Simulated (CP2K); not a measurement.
# Near-edge X-ray absorption of 2-carboxyfuran by TDDFT

Where do the core excitations of 2-carboxyfuran lie (C K edge), and which settings decide that?

Program: CP2K 2026.2. Level of theory: linear-response TDDFT with core-valence separation, all-electron GAPW. Results are calculated unless marked as measured.

## 1. The structure

Bond lengths: O1–C2 1.222 Å, C2–O3 1.354 Å, C2–C4 1.438 Å, C4–C5 1.384 Å, C5–C6 1.416 Å, C6–C7 1.374 Å, C4–O8 1.371 Å, C7–O8 1.357 Å, O3–H9 0.979 Å, C5–H10 1.082 Å, C6–H11 1.081 Å, C7–H12 1.081 Å. Angles: O1–C2–O3 119.7°, O1–C2–C4 128.8°, O3–C2–C4 111.5°, C2–O3–H9 102.5°, C2–C4–C5 132.4°, C2–C4–O8 118.5°, C5–C4–O8 109.0°, C4–C5–C6 106.9°, C4–C5–H10 125.5°, C6–C5–H10 127.6°, C5–C6–C7 106.1°, C5–C6–H11 127.7°, C7–C6–H11 126.2°, C6–C7–O8 110.5°.

## 2. Geometry

The start structure is a rough guess, built from the bonding pattern.

run.inp reads:

```
&GLOBAL
  PROJECT mol
  RUN_TYPE GEO_OPT
  PRINT_LEVEL LOW
  PREFERRED_DIAG_LIBRARY SCALAPACK
&END GLOBAL
&MOTION
  &GEO_OPT
    OPTIMIZER BFGS
    MAX_ITER 60
    MAX_FORCE 6.0E-4
    MAX_DR 6.0E-3
    RMS_DR 3.0E-3
  &END GEO_OPT
&END MOTION
&FORCE_EVAL
  &DFT
    BASIS_SET_FILE_NAME BASIS_MOLOPT_UZH
    POTENTIAL_FILE_NAME POTENTIAL_UZH
    CHARGE 0
    &MGRID
      CUTOFF 320
      REL_CUTOFF 40
    &END MGRID
    &SCF
      EPS_SCF 1.0E-6
      MAX_SCF 60
    &END SCF
    &XC
      &XC_FUNCTIONAL PBE
      &END XC_FUNCTIONAL
    &END XC
  &END DFT
  &SUBSYS
    &CELL
      ABC 14 14 14
      PERIODIC XYZ
    &END CELL
    &TOPOLOGY
      &CENTER_COORDINATES
      &END CENTER_COORDINATES
    &END TOPOLOGY
    &COORD
      O     2.274600   -0.711200    1.382600
      C     1.697500   -0.245400    0.410800
      O     2.417000    0.213800   -0.640900
      C     0.284700   -0.096100    0.188500
      C    -0.445700    0.415000   -0.870800
      C    -1.813000    0.300400   -0.522000
      C    -1.840000   -0.272400    0.726600
      O    -0.579400   -0.516300    1.165800
      H     3.339400    0.051500   -0.354600
      H    -0.029700    0.820300   -1.783200
      H    -2.672100    0.597800   -1.107000
      H    -2.633200   -0.557300    1.404200
    &END COORD
    &KIND O
      BASIS_SET TZV2P-MOLOPT-PBE-GTH-q6
      POTENTIAL GTH-PBE-q6
    &END KIND
    &KIND C
      BASIS_SET TZV2P-MOLOPT-PBE-GTH-q4
      POTENTIAL GTH-PBE-q4
    &END KIND
    &KIND H
      BASIS_SET TZV2P-MOLOPT-PBE-GTH-q1
      POTENTIAL GTH-PBE-q1
    &END KIND
  &END SUBSYS
&END FORCE_EVAL
```

Launch:

```
$ OMP_NUM_THREADS=2 cp2k.psmp -i run.inp -o run.out
```

Numbers of over 12 decimals in the logs are rounded to 6 here.

The program printed:

```text
 [... set-up and first SCF ...]
    19 DIIS/Diag.  0.11E-05    1.6     0.00000084       -78.8725583167 -2.88E-12
  *** SCF run converged in    19 steps ***
  Electronic density on regular grids:        -42.0000000015       -0.0000000015
  Core density on regular grids:               41.9999999977       -0.0000000023
  Total charge density on r-space grids:       -0.0000000038
  Total charge density g-space grids:          -0.0000000038
  Overlap energy of the core charge distribution:               2.44637e-06
[...]
Total charge density on r-space grids:        0.0000000431
  Total charge density g-space grids:           0.0000000431
  Overlap energy of the core charge distribution:               2.41114e-06
  Self energy of the core charge distribution:               -196.908799
  Core Hamiltonian energy:                                     58.330747
  Hartree energy:                                              80.294477
  Exchange-correlation energy:                                -20.591249
  Total energy:                                               -78.874822
 ENERGY| Total FORCE_EVAL ( QS ) energy [hartree]            -78.874822
```

Wall time 9.3 min (2 threads of Arm Neoverse V2, shared host); peak memory 1.5 GiB; 15 min of CPU time.

The optimisation converged. Bond lengths (Å): O1–C2 1.220, C2–O3 1.373, C2–C4 1.459, C4–C5 1.376, C4–O8 1.378, C5–C6 1.423, C6–C7 1.372, C7–O8 1.365, O–H 0.979, C–H 1.083.

## 3. C K edge, PBEh(45%), aug-cc-pVDZ

One atom of each bonding pattern is excited: C2 (bonded to C and 2 O), C4 (bonded to 2 C and O), C5 (bonded to 2 C and H), C6 (bonded to 2 C and H) and C7 (bonded to C, O and H).

run.inp reads:

```
&GLOBAL
  PROJECT mol
  RUN_TYPE ENERGY
  PRINT_LEVEL LOW
  PREFERRED_DIAG_LIBRARY SCALAPACK
&END GLOBAL
&FORCE_EVAL
  &DFT
    BASIS_SET_FILE_NAME EMSL_BASIS_SETS
    POTENTIAL_FILE_NAME POTENTIAL
    AUTO_BASIS RI_XAS MEDIUM
    CHARGE 0
    &MGRID
      CUTOFF 300
      REL_CUTOFF 50
      NGRIDS 5
    &END MGRID
    &QS
      METHOD GAPW
    &END QS
    &POISSON
      PERIODIC NONE
      PSOLVER WAVELET
    &END POISSON
    &SCF
      SCF_GUESS ATOMIC
      EPS_SCF 1.0E-07
      MAX_SCF 60
    &END SCF
    &XC
      &XC_FUNCTIONAL
        &HYB_GGA_XC_PBEH
          _BETA 0.45
        &END HYB_GGA_XC_PBEH
      &END XC_FUNCTIONAL
      &HF
        FRACTION 0.45
        &MEMORY
          MAX_MEMORY 4800
        &END MEMORY
      &END HF
    &END XC
    &XAS_TDP
      &DONOR_STATES
        DEFINE_EXCITED BY_INDEX
        ATOM_LIST 2 4 5 6 7
        STATE_TYPES 1s 1s 1s 1s 1s
        N_SEARCH 8
        LOCALIZE
      &END DONOR_STATES
      TAMM_DANCOFF T
      N_EXCITED 30
      GRID C 150 200
      &KERNEL
        RI_REGION 3
        &XC_FUNCTIONAL
          &HYB_GGA_XC_PBEH
            _BETA 0.45
          &END HYB_GGA_XC_PBEH
        &END XC_FUNCTIONAL
        &EXACT_EXCHANGE
          FRACTION 0.45
        &END EXACT_EXCHANGE
      &END KERNEL
    &END XAS_TDP
    &LOCALIZE
    &END LOCALIZE
  &END DFT
  &SUBSYS
    &CELL
      ABC 15 15 15
      PERIODIC NONE
    &END CELL
    &TOPOLOGY
      &CENTER_COORDINATES
      &END CENTER_COORDINATES
    &END TOPOLOGY
    &COORD
      O     2.250604   -0.720941    1.379978
      C     1.714581   -0.236161    0.396987
      O     2.427639    0.254635   -0.668884
      C     0.279727   -0.092960    0.174187
      C    -0.460886    0.416671   -0.867367
      C    -1.827888    0.283408   -0.495225
      C    -1.828004   -0.298140    0.747180
      O    -0.554596   -0.536833    1.176633
      H     3.365734    0.119733   -0.422887
      H    -0.054802    0.829961   -1.783457
      H    -2.699343    0.578378   -1.068593
      H    -2.612766   -0.597750    1.431447
    &END COORD
    &KIND O
      BASIS_SET aug-cc-pVDZ
      POTENTIAL ALL
    &END KIND
    &KIND C
      BASIS_SET aug-cc-pVDZ
      POTENTIAL ALL
    &END KIND
    &KIND H
      BASIS_SET aug-cc-pVDZ
      POTENTIAL ALL
    &END KIND
  &END SUBSYS
&END FORCE_EVAL
```

The program printed:

```text
[banner, memory and clock lines left out]
 [... set-up lines ...]
 [... banner ...]
 TOTAL NUMBERS AND MAXIMUM NUMBERS
  Total number of            - Atomic kinds:                                   3
                             - Atoms:                                         12
                             - Shell sets:                                    84
                             - Shells:                                        92
                             - Primitive Cartesian functions:                164
                             - Cartesian basis functions:                    236
                             - Spherical basis functions:                    220
  Maximum angular momentum of the orbital basis functions:                     2
 SCF PARAMETERS         Density guess:                                    ATOMIC
                        max_scf:                                              60
                        max_scf_history:                                       0
                        max_diis:                                              4
                        eps_scf:                                        1.00E-07
                        eps_scf_history:                                0.00E+00
                        eps_diis:                                       1.00E-01
                        eps_eigval:                                     1.00E-05
                        level_shift [a.u.]:                             0.000000
                        Mixing method:                           DIRECT_P_MIXING
                        No outer SCF
 Extrapolation method: initial_guess
 Number of electrons:                                                         58
 Number of occupied orbitals:                                                 29
 Number of molecular orbitals:                                                29
 Number of orbital functions:                                                220
 Number of independent orbital functions:                                    220
 SCF WAVEFUNCTION OPTIMIZATION
  Step     Update method      Time    Convergence         Total energy    Change
     1 P_Mix/Diag. 0.40E+00   20.1     1.47896996      -420.5271135978 -4.21E+02
     2 P_Mix/Diag. 0.40E+00    4.3     1.08278576      -419.3339479343  1.19E+00
     3 P_Mix/Diag. 0.40E+00    4.3     0.67160077      -418.7848435053  5.49E-01
     4 P_Mix/Diag. 0.40E+00    4.3     0.42573872      -418.5185585594  2.66E-01
     5 P_Mix/Diag. 0.40E+00    4.3     0.26841820      -418.3822973321  1.36E-01
     6 P_Mix/Diag. 0.40E+00    4.4     0.16893771      -418.3092859219  7.30E-02
     7 P_Mix/Diag. 0.40E+00    4.4     0.10593937      -418.2687436882  4.05E-02
     8 P_Mix/Diag. 0.40E+00    4.3     0.06617774      -418.2456437038  2.31E-02
     9 DIIS/Diag.  0.14E-02    4.4     0.04285101      -418.2322469153  1.34E-02
    10 DIIS/Diag.  0.19E-03    4.3     0.00016917      -418.2128744068  1.94E-02
    11 DIIS/Diag.  0.12E-03    4.4     0.00072472      -418.2128744611 -5.43E-08
    12 DIIS/Diag.  0.69E-04    4.3     0.00031128      -418.2128745013 -4.02E-08
    13 DIIS/Diag.  0.22E-04    4.3     0.00001641      -418.2128745123 -1.10E-08
    14 DIIS/Diag.  0.11E-04    4.4     0.00000762      -418.2128745125 -1.90E-10
    15 DIIS/Diag.  0.46E-05    4.3     0.00000710      -418.2128745126 -6.33E-11
    16 DIIS/Diag.  0.57E-06    4.4     0.00000052      -418.2128745126 -1.70E-11
    17 DIIS/Diag.  0.59E-06    4.3     0.00000046      -418.2128745126 -9.09E-13
    18 DIIS/Diag.  0.29E-06    4.3     0.00000012      -418.2128745126 -5.12E-13
    19 DIIS/Diag.  0.12E-06    4.4     0.00000013      -418.2128745126 -4.55E-13
    20 DIIS/Diag.  0.49E-07    4.4     0.00000007      -418.2128745126  8.53E-13
  *** SCF run converged in    20 steps ***
  Electronic density on regular grids:        -43.1573196923       14.8426803077
  Core density on regular grids:               58.0000000000       -0.0000000000
  Hard and soft densities (Lebedev):         -295.4932542267     -280.6505730663
  Total Rho_soft + Rho1_hard - Rho1_soft      -58.0000008527
  Total charge density (r-space):              -0.0000008527
  Total Rho_soft + Rho0_soft (g-space):        -0.0000009522
  Overlap energy of the core charge distribution:               9.57078e-06
  Self energy of the core charge distribution:               -369.935990
  Core Hamiltonian energy:                                    -54.369463
  Hartree energy:                                             125.137906
  Exchange-correlation energy:                                -12.593610
  Hartree-Fock Exchange energy:                               -23.378376
  GAPW| Exc from hard and soft atomic rho1:                   -17.913618
  GAPW| local Eh = 1 center integrals:                        -65.159734
  Total energy:                                              -418.212875
  !===========================================================================!
  !                              XAS TDP                                      !
  !    Starting TDDFPT driven X-rays absorption spectroscopy calculations     !
  !===========================================================================!
  # Create and initialize the XAS_TDP environment
 LOCALIZE| The spread relative to a set of orbitals is computed
[...]
[... set-up lines ...]
  XAS_TDP| Exact Exchange Kernel: Yes
  EXACT_EXCHANGE| Scale: 0.450
  EXACT_EXCHANGE| Potential : Coulomb
  EXACT_EXCHANGE| EPS_SCREENING: 1.0E-08
  XAS_TDP| Overlap matrix occupation:  1.00
  # Localizing core orbitals for better identification
    Spread Functional     sum_in -w_i ln(|z_in|^2)    sum_in w_i(1-|z_in|^2)
                          sum_in w_i(1-|z_in|^2)/n
    Initial Spread (Berry) :                 0.6709205597        0.6704216471
                                             0.0838027059
    Localization by iterative Jacobi rotation
    Localization  for spin   1 converged in      2 iterations
    Spread Functional     sum_in -w_i ln(|z_in|^2)    sum_in w_i(1-|z_in|^2)
                          sum_in w_i(1-|z_in|^2)/n
    Total Spread (Berry) :                   0.6526648948        0.6521980721
                                             0.0815247590
  # Diagonalize localized MOs wrt the KS matrix in the subspace of each excited
    atom for better donor state identification.
  # Assign the relevant subset of the    8  lowest energy MOs to excited atoms
                    Associated    Associated        Distance to   MO spread (Ang^2)
  Spin  MO index    atom index     atom kind    MO center (Ang)   -w_i ln(|z_ij|^2)
     1         4             2             C          7.590E-05           2.755E-02
     1         5             7             C          1.370E-04           2.756E-02
     1         6             4             C          1.177E-04           2.757E-02
     1         7             5             C          3.133E-05           2.757E-02
     1         8             6             C          2.542E-05           2.757E-02
  # Integrating the xc kernel on the atomic grids ...
      Excited atom, natoms in RI_REGION:
                 2                    7
                 4                    9
                 5                    9
                 6                    8
                 7                    7
  # Computing the RI 3-center Coulomb integrals ...
  # Computing the RI 3-center Exchange integrals for batch    1(/   3) of 2 atoms of kind: C
  # Start of calculations for donor state of type 1s for atom   5 of kind C
    The following localized MO(s) have been associated with the donor state(s)
    based on the overlap with the components of a minimal STO basis:
                                             Spin   MO index     overlap(sum)
                                                1          7          0.97856
    The next best overlap for spin 1 is 0.00000 for MO with index    1
    Mulliken population analysis retricted to the associated MO(s) yields:
                                                  Spin  MO index     charge
                                                     1         7      0.977
    Calculations done:
    First singlet XAS excitation energy (eV):                281.234783
  # Start of calculations for donor state of type 1s for atom   6 of kind C
    The following localized MO(s) have been associated with the donor state(s)
    based on the overlap with the components of a minimal STO basis:
                                             Spin   MO index     overlap(sum)
                                                1          8          0.97970
    The next best overlap for spin 1 is 0.00000 for MO with index    1
    Mulliken population analysis retricted to the associated MO(s) yields:
                                                  Spin  MO index     charge
                                                     1         8      0.978
    Calculations done:
    First singlet XAS excitation energy (eV):                282.081356
  # Computing the RI 3-center Exchange integrals for batch    2(/   3) of 1 atoms of kind: C
  # Start of calculations for donor state of type 1s for atom   7 of kind C
    The following localized MO(s) have been associated with the donor state(s)
    based on the overlap with the components of a minimal STO basis:
                                             Spin   MO index     overlap(sum)
                                                1          5          0.98650
    The next best overlap for spin 1 is 0.00000 for MO with index    1
    Mulliken population analysis retricted to the associated MO(s) yields:
                                                  Spin  MO index     charge
                                                     1         5      0.986
    Calculations done:
    First singlet XAS excitation energy (eV):                282.385336
  # Computing the RI 3-center Exchange integrals for batch    3(/   3) of 2 atoms of kind: C
  # Start of calculations for donor state of type 1s for atom   2 of kind C
    The following localized MO(s) have been associated with the donor state(s)
    based on the overlap with the components of a minimal STO basis:
                                             Spin   MO index     overlap(sum)
                                                1          4          0.99632
    The next best overlap for spin 1 is 0.00000 for MO with index    1
    Mulliken population analysis retricted to the associated MO(s) yields:
                                                  Spin  MO index     charge
                                                     1         4      0.997
    Calculations done:
    First singlet XAS excitation energy (eV):                283.479106
  # Start of calculations for donor state of type 1s for atom   4 of kind C
    The following localized MO(s) have been associated with the donor state(s)
    based on the overlap with the components of a minimal STO basis:
                                             Spin   MO index     overlap(sum)
                                                1          6          0.98577
    The next best overlap for spin 1 is 0.00000 for MO with index    1
    Mulliken population analysis retricted to the associated MO(s) yields:
                                                  Spin  MO index     charge
                                                     1         6      0.985
    Calculations done:
    First singlet XAS excitation energy (eV):                282.558382
  !===========================================================================!
  !     End of TDDFPT driven X-rays absorption spectroscopy calculations      !
  !===========================================================================!
 ENERGY| Total FORCE_EVAL ( QS ) energy [hartree]           -418.212875
```

It took 2.2 min on 2 threads; peak memory 2.9 GiB; 3.9 min of CPU time.

220 basis functions. The leading line of an atom is its first one with 35 % of the strongest within 2.5 eV of its lowest line over the strength cut. The first lines with a strength over 0.0015, states within 0.01 eV together:

```tsv
atom	energy (eV)	states	strength, one atom
C2 (bonded to C and 2 O)	283.48	1	0.0657
	288.23	1	0.0038
	288.41	1	0.0155
	289.06	1	0.0015
	289.58	1	0.0019
	289.63	1	0.0021
	289.97	1	0.0153
C4 (bonded to 2 C and O)	282.56	1	0.0317
	286.12	1	0.0195
	286.35	1	0.0168
	286.78	1	0.0128
	286.86	1	0.0118
	287.18	1	0.0074
	287.73	1	0.0102
C5 (bonded to 2 C and H)	281.24	1	0.0471
	284.63	1	0.0071
	284.90	1	0.0091
	285.95	1	0.0029
	286.39	1	0.0017
	286.46	1	0.0028
	287.05	1	0.0025
C6 (bonded to 2 C and H)	282.08	1	0.0385
	283.08	1	0.0160
	284.50	1	0.0106
	285.66	1	0.0024
	286.08	1	0.0023
	286.10	1	0.0015
	286.25	1	0.0027
C7 (bonded to C, O and H)	282.38	1	0.0535
	285.95	1	0.0053
	286.06	1	0.0164
	286.81	1	0.0144
	287.10	1	0.0057
	287.49	1	0.0026
	287.66	1	0.0035
```

On this uncorrected scale the thresholds (GW2X ionisation energy less its shift, from the run below) lie at C2 290.1, C4 288.0, C5 286.8, C6 286.6 and C7 288.2 eV; lines above them are discretised continuum.

Broadened with Gaussians of full width 0.5 eV, alike atoms added (oscillator strength per eV; rows of zeros left out):

```tsv
E (eV)	sum	C2	C4	C5
280.75	0.007	0.000	0.000	0.007
281.00	0.048	0.000	0.000	0.048
281.25	0.088	0.000	0.000	0.088
281.50	0.042	0.000	0.000	0.041
281.75	0.028	0.000	0.000	0.005
282.00	0.089	0.000	0.002	0.000
282.25	0.155	0.000	0.021	0.000
282.50	0.155	0.000	0.057	0.000
282.75	0.073	0.000	0.040	0.000
283.00	0.046	0.010	0.007	0.000
283.25	0.091	0.069	0.000	0.000
283.50	0.127	0.122	0.000	0.000
283.75	0.055	0.055	0.000	0.000
284.00	0.008	0.006	0.000	0.000
284.25	0.013	0.000	0.000	0.003
284.50	0.034	0.000	0.000	0.014
284.75	0.035	0.000	0.000	0.025
285.00	0.020	0.000	0.000	0.018
285.25	0.006	0.000	0.000	0.005
285.50	0.009	0.000	0.001	0.002
285.75	0.038	0.000	0.009	0.006
286.00	0.097	0.000	0.039	0.009
286.25	0.108	0.000	0.060	0.011
286.50	0.078	0.000	0.047	0.011
286.75	0.090	0.000	0.051	0.007
287.00	0.089	0.000	0.042	0.012
287.25	0.072	0.000	0.022	0.020
287.50	0.079	0.000	0.016	0.025
287.75	0.087	0.001	0.020	0.025
288.00	0.064	0.009	0.010	0.013
288.25	0.077	0.029	0.005	0.008
288.50	0.105	0.030	0.011	0.017
288.75	0.086	0.009	0.012	0.020
289.00	0.057	0.003	0.009	0.011
289.25	0.050	0.004	0.010	0.009
289.50	0.051	0.010	0.015	0.011
289.75	0.078	0.025	0.025	0.011
290.00	0.102	0.042	0.027	0.012
290.25	0.074	0.031	0.014	0.015
290.50	0.048	0.012	0.010	0.018
290.75	0.035	0.013	0.007	0.009
```

(Part 1 of 3 ends here.)

[Banner, clock and machine lines of the logs are left out without a mark of their own.]

[Logs are printed without paths, hosts, clocks, repeated set-up lines and the standing remarks that a program may print on its own settings, such as how far it seeks lower states.]

[Hosts, paths, dates, database ids (printed as entryN), source tags and the programs' standing remarks are cut or masked in the printed files.]
